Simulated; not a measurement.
# Band gap of Ga2AsP (zincblende [001] superlattice) (P-4m2) from density functionals to GW

Wanted: a ladder of band gaps for Ga2AsP (zincblende [001] superlattice) (P-4m2), from density functionals to G0W0.

Calculated with an electronic-structure code; density functionals, hybrids and G0W0, plane waves, PAW.

This is a report of a sequence of runs, with most program output left out.

The structure was built from a prototype and need not be the compound's stable phase.

## (1) The structure

Symmetry: P-4m2, No. 115, tetragonal system. The conventional cell has a = 3.926 Å, b = 3.926 Å, c = 5.540 Å, α = 90.00°, β = 90.00°, γ = 90.00°. Nearest to Ga lie 2 P at 2.37 Å and 2 As at 2.43 Å. Nearest to As lie 4 Ga at 2.43 Å. P has 4 Ga at 2.37 Å nearest. It derives from GaAs. Farther neighbours are not listed.

The structure was relaxed with PBEsol. The runs that relaxed it are not among those shown.

The logs state that the PAW files were generated under PBE.

## (2) PBEsol on the 6×6×4 mesh

Levels along a band path and on the mesh show where this functional puts the band edges.

This step: DFT, PBEsol, plane waves, PAW; PAW set soft_1.

Input file input.yaml:

```yaml
crystal:
  lattice:
    - [3.9260928781, 0.0, 0.0]
    - [0.0, 3.9260928781, 0.0]
    - [0.0, 0.0, 5.5400331922]
  atoms:
    - { symbol: Ga, position: [0.0, 0.0, 0.1207339346] }
    - { symbol: As, position: [0.5, 0.0, 0.3795733141] }
    - { symbol: Ga, position: [0.5, 0.5, 0.6384126936] }
    - { symbol: P, position: [0.0, 0.5, 0.8795733141] }
kpoints:
  mp_grid: { grid: [6, 6, 4] }
  band_path:
    path:
      - [[0.0, 0.0, 0.0], [0.0, 0.5, 0.0], [0.5, 0.5, 0.0], [0.0, 0.0, 0.0], [0.0, 0.0, 0.5], [0.0, 0.5, 0.5], [0.5, 0.5, 0.5], [0.0, 0.0, 0.5]]
      - [[0.0, 0.5, 0.0], [0.0, 0.5, 0.5]]
      - [[0.5, 0.5, 0.0], [0.5, 0.5, 0.5]]
    npoints: 10
hamiltonian:
  xc: pbesol
  pseudopotentials: { kind: paw, paw: { folder: soft_1 }, xc_functional: pbe }
scf:
  occupations: { method: fermi_dirac, width: 0.02 }
  n_extra_bands: 5
output:
  eigenvalues: true
  forces: true
  stress: true
  write_density: true
  write_potential: true
  elf: true
  volumetric_format: npy
```

Started as:

```sh
$ dft run input.yaml --threads 8 --pin off --max-ram 17510MiB --backend cpu --events-out ev --progress --plain --runs-dir out
```

Elapsed: 2.4 s, on 8 threads of Arm Neoverse V2, shared host; peak memory 0.49 GiB; 17 s of CPU time.

This step gave:

| Quantity | Value |
| --- | --- |
| pressure | -0.04037 GPa |
| filled bands | 23 |
| gap | 1.040 eV |
| valence top at | Γ |
| conduction bottom at | Γ |
| least direct gap | 1.040 eV |

Over mesh and path the gap is 1.040 eV, direct, at k = Γ.

## (3) PBEsol+SOC on the 6×6×4 mesh

This run has two-component orbitals with spin-orbit coupling.

This step: DFT, PBEsol with spin-orbit coupling, plane waves, PAW; PAW set soft_1.

Input file input.yaml:

```yaml
crystal:
  lattice:
    - [3.9260928781, 0.0, 0.0]
    - [0.0, 3.9260928781, 0.0]
    - [0.0, 0.0, 5.5400331922]
  atoms:
    - { symbol: Ga, position: [0.0, 0.0, 0.1207339346] }
    - { symbol: As, position: [0.5, 0.0, 0.3795733141] }
    - { symbol: Ga, position: [0.5, 0.5, 0.6384126936] }
    - { symbol: P, position: [0.0, 0.5, 0.8795733141] }
kpoints:
  mp_grid: { grid: [6, 6, 4] }
  band_path:
    path:
      - [0.0, 0.0, 0.0]
      - [0.0, 0.5, 0.0]
      - [0.5, 0.5, 0.0]
      - [0.0, 0.0, 0.5]
      - [0.0, 0.5, 0.5]
      - [0.5, 0.5, 0.5]
    npoints: 1
hamiltonian:
  xc: pbesol
  pseudopotentials: { kind: paw_fr, paw: { folder: soft_1 }, xc_functional: pbe }
scf:
  occupations: { method: fermi_dirac, width: 0.02 }
  n_extra_bands: 10
magnetization:
  noncollinear: true
  spin_orbit: true
output:
  eigenvalues: true
  forces: true
  stress: true
```

It took 7.7 s on 8 threads; peak memory 1.1 GiB.

This step gave:

| Property | Result |
| --- | --- |
| pressure | -0.05379 GPa |
| gap | 0.9643 eV |
| valence top at | Γ |
| conduction bottom at | Γ |
| least direct gap | 0.9643 eV |

Over mesh and listed points the gap is 0.964 eV, direct, at k = Γ. PBEsol+SOC against PBEsol: 0.964 − 1.040 = −0.076 eV, with the same mesh, set of files (read in its fully relativistic form for the spin-orbit run) and cutoff, and both edges at the same k points. The spin-orbit run sees mesh and listed points alone, so its gap is an upper bound: the coupling can move an edge off these points, the more so as this crystal has no centre of inversion, and the change over the zone, its sign included where it is small, is not known.

## (4) HSE06 on the 4×4×4 mesh

HSE06 mixes in a quarter of exact exchange at short range.

This step: DFT, HSE06, plane waves, PAW; PAW set soft_1.

Edit input.yaml of step 3 so:

```diff
@@ -11,3 +11,3 @@
 kpoints:
-  mp_grid: { grid: [6, 6, 4] }
+  mp_grid: { grid: [4, 4, 4] }
   band_path:
@@ -22,13 +22,8 @@
 hamiltonian:
-  xc: pbesol
-  pseudopotentials: { kind: paw_fr, paw: { folder: soft_1 }, xc_functional: pbe }
+  xc: hse06
+  pseudopotentials: { kind: paw, paw: { folder: soft_1 } }
 scf:
-  occupations: { method: fermi_dirac, width: 0.02 }
-  n_extra_bands: 10
-magnetization:
-  noncollinear: true
-  spin_orbit: true
+  occupations: { method: fixed }
+  n_extra_bands: 5
 output:
   eigenvalues: true
-  forces: true
-  stress: true
```

Wall time 21 s (8 threads); peak memory 1.9 GiB.

This step gave:

```
gap                     : 1.891 eV
valence top at          : Γ
conduction bottom at    : M
least direct gap        : 1.993 eV
exact-exchange fraction : 0.25
```

Over mesh and listed points the gap is 1.891 eV, from k = Γ to k = (0.500, 0.500, 0.000). The least direct gap found is 1.993 eV, at k = Γ. HSE06 against PBEsol: 1.891 − 1.040 = +0.851 eV. The runs also differ in mesh (6×6×4 and 4×4×4), and the conduction bottom lies at another k point, so how much of this comes from the functional alone is not known.

## (5) G0W0@PBEsol, 4×4×4 mesh, 165 empty bands, screening to 90 eV, PAW set soft_1 files

G0W0 replaces the xc potential by a self-energy built once from the orbitals of the start. Levels are corrected in the window of bands that the input names, at points of the mesh.

This step: G0W0 on PBEsol, plane waves, PAW; PAW set soft_1.

Input file input.yaml:

```yaml
crystal:
  lattice:
    - [3.9260928781, 0.0, 0.0]
    - [0.0, 3.9260928781, 0.0]
    - [0.0, 0.0, 5.5400331922]
  atoms:
    - { symbol: Ga, position: [0.0, 0.0, 0.1207339346] }
    - { symbol: As, position: [0.5, 0.0, 0.3795733141] }
    - { symbol: Ga, position: [0.5, 0.5, 0.6384126936] }
    - { symbol: P, position: [0.0, 0.5, 0.8795733141] }
kpoints:
  mp_grid: { grid: [4, 4, 4] }
hamiltonian:
  xc: pbesol
  pseudopotentials: { kind: paw, paw: { folder: soft_1 }, xc_functional: pbe }
scf:
  occupations: { method: fixed }
gw:
  n_empty_bands: 165
  ecut_chi: 90.0
  qp_bands: [v2, c2]
  qp_kpoints: band_edges
  screening: { model: contour_deformation }
```

It took 31 s on 8 threads; peak memory 1.3 GiB.

This step gave:

```
bands summed                                    : 188
RPA ε∞ on this mesh (eigenvalues)               : 19.08, 22.17, 22.17
plane waves in the screening matrix             : 157
G0W0 gap over the corrected points              : 1.613 eV
k of the valence top                            : 0, 0, 0
k of the conduction bottom                      : -0.5, -0.5, 0
starting gap on the mesh                        : 1.033 eV
Z at the valence top                            : 0.7620
Z at the conduction bottom                      : 0.7845
least direct G0W0 gap over the corrected points : 1.882 eV
```

Over 8 of 18 irreducible mesh points the G0W0 gap is 1.613 eV, from k = Γ to k = (-0.500, -0.500, 0.000). The PBEsol gap of this run on the mesh is 1.033 eV. Other states bound it: the two that bound the G0W0 gap lie 1.140 eV apart in PBEsol, so state for state the correction is 1.613 − 1.140 = +0.473 eV, while gap against gap it is 1.613 − 1.033 = +0.580 eV.

## (6) The ladder

Each gap is the least one over the points named; times are wall times on shared hosts, not benchmarks. A G0W0 time includes the run's own self-consistent start. Runs with listed points see these and the mesh alone, so an edge that moves elsewhere is missed. Rows marked * are further runs, not shown as steps, whose inputs differ from the G0W0 step on the same start in the columns given; solver thresholds can differ too. Symmetry makes (0.500, 0.500, 0.000) and (-0.500, -0.500, 0.000) one point.

| level | mesh | files, cutoff | bands summed, screening | points | gap (eV) | valence top | conduction bottom | least direct gap (eV) | time |
| --- | --- | --- | --- | --- | --- | --- | --- | --- | --- |
| PBEsol | 6×6×4 | soft_1 PAW, 420 eV | - | mesh and path | 1.040 | Γ | Γ | 1.040 | 2.4 s |
| PBEsol+SOC | 6×6×4 | soft_1 PAW, 420 eV | - | mesh and listed points | 0.964 | Γ | Γ | 0.964 | 7.7 s |
| HSE06 | 4×4×4 | soft_1 PAW, 420 eV | - | mesh and listed points | 1.891 | Γ | (0.500, 0.500, 0.000) | 1.993 | 21 s |
| G0W0@PBEsol* | 4×4×4 | soft_1 PAW, 420 eV | 64, 36 eV | 9 of 18 irreducible mesh points | 1.373 | Γ | (-0.500, -0.500, 0.000) | 1.708 | 8.7 s |
| G0W0@PBEsol | 4×4×4 | soft_1 PAW, 420 eV | 188, 90 eV | 8 of 18 irreducible mesh points | 1.613 | Γ | (-0.500, -0.500, 0.000) | 1.882 | 31 s |

## (7) What came out

```
PBEsol, over mesh and path                                           : 1.040 eV
PBEsol+SOC, over mesh and listed points                              : 0.964 eV
HSE06, over mesh and listed points                                   : 1.891 eV
G0W0@PBEsol (188 bands, 4×4×4), over 8 of 18 irreducible mesh points : 1.613 eV
known limits                                                         : finite bands, screening cutoff and k mesh; no spin-orbit coupling in G0W0; d shells not analysed; screening cutoff under 40 eV in some runs
```

In words: The rows run from 0.964 eV (PBEsol+SOC) to 1.891 eV (HSE06). They differ in mesh, bands and screening cutoff of G0W0 and the points over which the gap was sought as well as in level, so only pairs that share these are like for like. PBEsol+SOC against PBEsol: 0.964 − 1.040 = −0.076 eV, with the same mesh, set of files (read in its fully relativistic form for the spin-orbit run) and cutoff, and both edges at the same k points. The spin-orbit run sees mesh and listed points alone, so its gap is an upper bound: the coupling can move an edge off these points, the more so as this crystal has no centre of inversion, and the change over the zone, its sign included where it is small, is not known. G0W0@PBEsol (188 bands, 4×4×4) moves the gap of its own start on the mesh by 1.613 − 1.033 = +0.580 eV, with other states at the edges (they lie 1.140 eV apart at the start). Both edges that PBEsol shows over mesh and path lie at k points where levels were corrected. G0W0 has the conduction bottom at another k point than that. Levels at other points were not corrected, so a lower G0W0 gap elsewhere in the zone is not ruled out. What spin-orbit coupling does to the G0W0 levels was not computed, so no sum with the G0W0 gap is formed. For G0W0@PBEsol: from 64 bands and 36 eV to 188 bands and 90 eV the gap moves by 1.613 − 1.373 = +0.240 eV; bands and screening cutoff rise together, so their parts are not told apart. Two runs can't test a law of convergence, so the limit is not known. The G0W0 runs are scalar-relativistic. One-shot GW is known to converge slowly in bands for compounds with shallow d shells. The cell holds Ga; the filling of the d shell and its place against the gap were not analysed here. No pair of G0W0 runs that differ in the mesh alone is shown (4×4×4 is a supercell whose nearest images lie 16 Å apart), so the error from the mesh is not known here. G0W0 is shown with one set of atomic data (soft_1 PAW), so the error from the files is not known here. A screening cutoff under 40 eV is crude: G0W0@PBEsol with 64 bands at 36 eV.

[Paths, hosts, dates, memory and timing lines, banners, echoed tables and standing remarks are left out of the program output.]

[Logs are printed without paths, hosts, clocks, repeated set-up lines and the standing remarks that a program may print on its own settings, such as how far it seeks lower states.]

[Runs of the session that timed out or met a known fault of the program may be left out.]

[Cells called generated may have been cut or substituted from an entry of the Crystallography Open Database or the Materials Project.]

[Hosts, paths, dates, database ids (printed as entryN), source tags and the programs' standing remarks are cut or masked in the printed files.]

[Where an RPA ε∞ is given, it is that of the G0W0 mesh and is not shown converged in it. Names of k-points follow the symmetry that the program found, which can be lower than the space group named. Band edges on a path are those of the sampled points; other points can move an edge, and change direct to indirect where valleys lie close.]

[Hybrid gaps are those of their k-mesh and are not shown converged in it.]
